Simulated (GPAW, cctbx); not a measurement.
## TiPb3N: deformation density and structure factors from DFT

Aim: compute the bonding part of the density of TiPb3N, find which reflections carry it, and see how it biases an ordinary refinement.

The start was made by putting kin elements into a known structure type; the compound need not exist, or be stable, in this form. All numbers below are calculated.

## Step 1: Relax the structure

The density hangs on the geometry, so cell and atoms are relaxed first, with the symmetry held. The cutoff is set higher than for the density because stress converges slowly with plane waves.

Settings: GPAW 26.7.0, PBE, 900 eV, 4×4×4 k-points, Fermi–Dirac width 0.1 eV, BFGS to 0.03 eV/Å.

```text
cell
1.0
     4.568000000    0.000000000    0.000000000
     0.000000000    4.568000000    0.000000000
     0.000000000    0.000000000    4.568000000
Pb Ti N
3 1 1
Direct
0.500000000 0.500000000 0.000000000
0.500000000 0.000000000 0.500000000
0.000000000 0.500000000 0.500000000
0.000000000 0.000000000 0.000000000
0.500000000 0.500000000 0.500000000
```

```console
$ OMP_NUM_THREADS=1 mpirun -n 4 gpaw python run.py > gpaw.log
```

```text
BFGS:    0      -21.575488        2.314631
BFGS:    1      -21.791285        2.023751
BFGS:    2      -22.437414        0.879384
BFGS:    3      -22.618661        0.177446
BFGS:    4      -22.627994        0.021316
cell  4.8772 4.8772 4.8772  90.00 90.00 90.00
volume 116.014 A^3, largest force 0.000 eV/A, largest stress 0.15 GPa
```

The cell moved far, while the k-mesh and basis were chosen for the start, so the final shape may be somewhat biased.

After 4 steps the volume has changed by +21.7 % and the energy by -1.053 eV; the largest stress left is 0.15 GPa. It took 62 s on 4 cores of AMD EPYC 9R14 (Zen 4) (shared host), peak memory 1.1 GiB.

Relaxed structure: Pm-3m (no. 221), a = 4.8772 Å, b = 4.8772 Å, c = 4.8772 Å, α = 90.00°, β = 90.00°, γ = 90.00°.

| atom | mult. | x | y | z |
| --- | --- | --- | --- | --- |
| Pb1 | 3 | 1/2 | 1/2 | 0 |
| Ti1 | 1 | 0 | 0 | 0 |
| N1 | 1 | 1/2 | 1/2 | 1/2 |

## Step 2: The all-electron density

X-rays see the whole electron density, so the PAW density is rebuilt with its core regions. Subtracting spherical free atoms from the same code cancels the cores and leaves the deformation density Δρ, the part due to bonding.

Settings: PBE, 550 eV, 5×5×5 k-points, Fermi–Dirac width 0.1 eV; primitive cell of 5 atoms.

```console
$ OMP_NUM_THREADS=1 mpirun -n 4 gpaw python run.py > gpaw.log
```

```text
|iter:   1|       0s |  -25.127971 | +0.18 |       |
|iter:   2|       0s |  -23.711062 | -1.17 | -1.24 |
|iter:   3|       1s |  -22.129391 | -1.06 | -1.34 |
...
|iter:  11|       5s |  -22.021528c| -5.63 | -3.41 |
|iter:  12|       6s |  -22.021461c| -6.85 | -4.13c|
|iter:  13|       6s |  -22.021458c| -7.71c| -5.07c|
```

```text
grid (54, 54, 54)  electrons 275.000  moved by bonding 0.877 e
deformation density beyond 0.5 A of the nuclei: max 0.176, min -0.231 e/A^3
atom        x       y       z   Voronoi charge  moment
Pb1    0.5000  0.5000  0.0000      0.145       0.00
Pb2    0.5000  0.0000  0.5000      0.145       0.00
Pb3    0.0000  0.5000  0.5000      0.145       0.00
Ti4    0.0000  0.0000  0.0000      0.004       0.00
N 5    0.5000  0.5000  0.5000     -0.438       0.00
mean inner potential of superposed free atoms 20.668 V
total magnetic moment 0.000 muB
```

Deformation density in a plane through the shortest contact of the Pb atom at the origin, in 0.01 e/Å³ (clipped at ±99); x from -1.6 to 4.0 Å, y from 2.4 down to -2.4 Å:

```text
 -3   0   1   1   1   1   1   0  -2   0   .   .   2  -3   0   1
 -4  -1   0   1   1   1   1   0  -2  -2   2   5   0  -4  -1   0
 -2  -1   0   0   1   1   0   0  -2  -4  -3  -2  -4  -2  -1   0
 -1  -1  -1  -1   0   0  -1  -1  -1   0   1   2   0  -1  -1  -1
  2  -1  -3  -4  -2  -3  -3  -2   1   5   9   9   7   2  -1  -3
  7   1  -4   1   .  -1  -1  -2   4   8  12   .  10   7   1  -4
 10   2  -2   6   .   .   5  -2   6  10   .   .  13   9   2  -2
  7   1  -4   1   .  -1  -1  -2   4   8  12   .  10   7   1  -4
  2  -1  -3  -4  -2  -3  -3  -2   1   5   9   9   7   2  -1  -3
 -1  -1  -1  -1   0   0  -1  -1  -1   0   1   2   0  -1  -1  -1
 -2  -1   0   0   1   1   0   0  -2  -4  -3  -2  -4  -2  -1   0
 -4  -1   0   1   1   1   1   0  -2  -2   2   5   0  -4  -1   0
 -3   0   1   1   1   1   1   0  -2   0   .   .   2  -3   0   1
```

Atoms in or within 0.15 Å of the plane: Pb (0.0, 0.0), Pb (2.4, 2.4), Pb (2.4, -2.4), N (2.4, 0.0) Å. Dots mark points within about 0.45 Å of a nucleus; large values next to them are atomic features.

N gains most (-0.44 e) and Pb loses most (+0.14 e); N is the most electronegative element, but the order of the others doesn't follow electronegativity. Such charges fall far short of formal ones, since overlapping free atoms already put density on their neighbours. Along the shortest contact from the Pb atom at the map's origin, Pb–N at 2.44 Å, Δρ is +0.02 e/Å³ at the midpoint; the highest value on the line, +0.13, lies at the edge of the range, 0.5 Å from N, and is an atomic rather than a bond feature: little sits at the middle, as in a polar contact, whose build-up shifts to the more electronegative atom. Point values carry grid noise of about 0.01 e/Å³. The run needed 13 iterations, 14 s.

## Step 3: From the density to structure factors

The Fourier components of Δρ, added to those of the free atoms, give the static X-ray structure factors; the Mott–Bethe relation turns them into the Fourier components V of the potential that fast electrons feel.

```text
static structure factors of the conventional cell: F in electrons, V (Mott-Bethe) in volts
   h  k  l      d  |F| table  |F| free   |F| DFT   change   |V| free  |V| DFT  change %
   0  1  0  4.8772    64.251    64.109    64.305    0.196     2.717    2.533     -6.8
   0  1  1  3.4487    50.779    50.771    50.448   -0.324     1.047    1.199     14.5
   1  1  1  2.8159   225.938   225.804   225.350   -0.454    11.026   11.168      1.3
   0  2  0  2.4386   227.742   227.588   227.752    0.164    11.139   11.101     -0.3
   0  2  1  2.1812    56.112    56.131    56.330    0.200     2.043    2.005     -1.8
   1  2  1  1.9911    47.092    47.122    46.976   -0.146     0.921    0.944      2.5
   0  2  2  1.7244   204.159   204.109   204.220    0.111     8.328    8.315     -0.2
   0  3  0  1.6257    51.292    51.296    51.384    0.087     1.640    1.631     -0.6
   1  2  2  1.6257    51.292    51.296    51.230   -0.067     1.640    1.647      0.4
   0  3  1  1.5423    44.393    44.385    44.436    0.051     0.810    0.805     -0.6
   1  3  1  1.4705   185.841   185.797   185.896    0.100     6.425    6.417     -0.1
   2  2  2  1.4079   187.894   187.854   187.962    0.108     6.825    6.816     -0.1
   0  3  2  1.3527    47.901    47.880    47.901    0.021     1.382    1.381     -0.1
   1  3  2  1.3035    42.184    42.144    42.196    0.052     0.729    0.725     -0.5
```

The largest X-ray change is -0.45 e on 111, 0.2 % of |F|. For electrons V goes as (Z − F)/g², so a change of F counts against Z − F, which is small at low angle and wherever the atoms' terms cancel: |V| of 011 moves by +14.5 % (1.05 to 1.20 V) against -0.6 % in |F|. The tabulated Hartree–Fock atoms differ from the free DFT atoms by up to 0.15 e, so the choice of reference atom matters too.

## Step 4: Convergence

Cutoff and k-mesh: one is changed at a time, to find what the result needs.

| run | ΔF 111 (e) | ΔF 011 (e) | ΔF 021 (e) | q(N) (e) | moved (e) | time |
| --- | --- | --- | --- | --- | --- | --- |
| 550 eV 5×5×5 | -0.454 | -0.324 | +0.200 | -0.438 | 0.877 | 14 s |
| 250 eV 5×5×5 | -0.320 | -0.190 | +0.034 | -0.341 | 1.123 | 8 s |
| 350 eV 5×5×5 | -0.411 | -0.278 | +0.144 | -0.407 | 0.928 | 11 s |
| 750 eV 5×5×5 | -0.458 | -0.328 | +0.205 | -0.441 | 0.874 | 16 s |
| 550 eV 2×2×2 | -0.501 | -0.301 | +0.269 | -0.403 | 1.040 | 10 s |
| 550 eV 3×3×3 | -0.440 | -0.378 | +0.194 | -0.487 | 0.855 | 10 s |

Within 0.01 e of the base on all three: 750 eV 5×5×5. The largest error, 0.166 e, comes with 250 eV 5×5×5. The moved charge is off by up to 28 % among these runs. Times are from shared hosts.

## Step 5: What a spherical-atom refinement makes of it

Routine crystallography fits spherical atoms. To see the bias, intensities are simulated from tabulated atoms plus the DFT change ΔF, so that bonding alone can misfit (3886 reflections of the full sphere, merged to the counts below, to 0.5 Å, 1 % proportional noise plus counting noise, assumed isotropic U as listed, Δρ smeared by the mean U) and refined with cctbx over different ranges.

```csv
range,data,R1,GooF,U Pb1 (true 0.0029),U Ti1 (true 0.0048),U N1 (true 0.0065),largest shift (Å),"Δρ max, min (e/Å³)"
all data,131,0.0017,1.02,0.0029,0.0048,0.0063,0.0000,"0.24, -0.37"
"low resolution, d > 0.84",36,0.0015,1.00,0.0029,0.0047,0.0057,0.0000,"0.15, -0.11"
"high order, d < 0.75",82,0.0018,1.02,0.0029,0.0048,0.0063,0.0000,"0.18, -0.32"
"occupancies free, d > 0.7",55,0.0014,0.91,0.0029,0.0049,0.0082,0.0000,"0.11, -0.16"
```

With all data GooF is 1.02, so at this noise the bonding hardly shows; the top residual peak, near noise level, lies 0.55 Å from Ti and 3.02 Å from Pb. No U is off by more than 3 s.u. at low resolution. Symmetry fixes every coordinate, so the shifts are zero by construction. With Pb1 held at 1 and the scale free, the other occupancies refine to Ti1 1.003(0.004) and N1 1.041(0.013), on sites that are all full: they absorb part of the misfit, and only ratios to the fixed site mean anything.

## Step 6: Answer

Bonding moves 0.88 e in the primitive cell of TiPb3N and changes the structure factors of the conventional cell in the table above by at most 0.45 e (111, 0.2 %), and among reflections above 2 % of the strongest by up to 0.6 % (011). The shortest bond, Pb–N, has Δρ = +0.02 e/Å³ at its midpoint, low for a shared bond; with the charge transfer this is a polar contact. Within 0.01 e of the base on all three: 750 eV 5×5×5. The largest error, 0.166 e, comes with 250 eV 5×5×5. The moved charge is off by up to 28 % among these runs. With all data GooF is 1.02, so at this noise the bonding hardly shows. Limits: static density, frozen cores, no spin–orbit coupling; no Hubbard U on Ti.

[Outputs are excerpts: Python notices, other lines and further rows are left out; steps that failed or that the build refused (PBEsol, TPSS) are not shown.]

[Logs are printed without paths, hosts, clocks, repeated set-up lines and the standing remarks that a program may print on its own settings, such as how far it seeks lower states.]
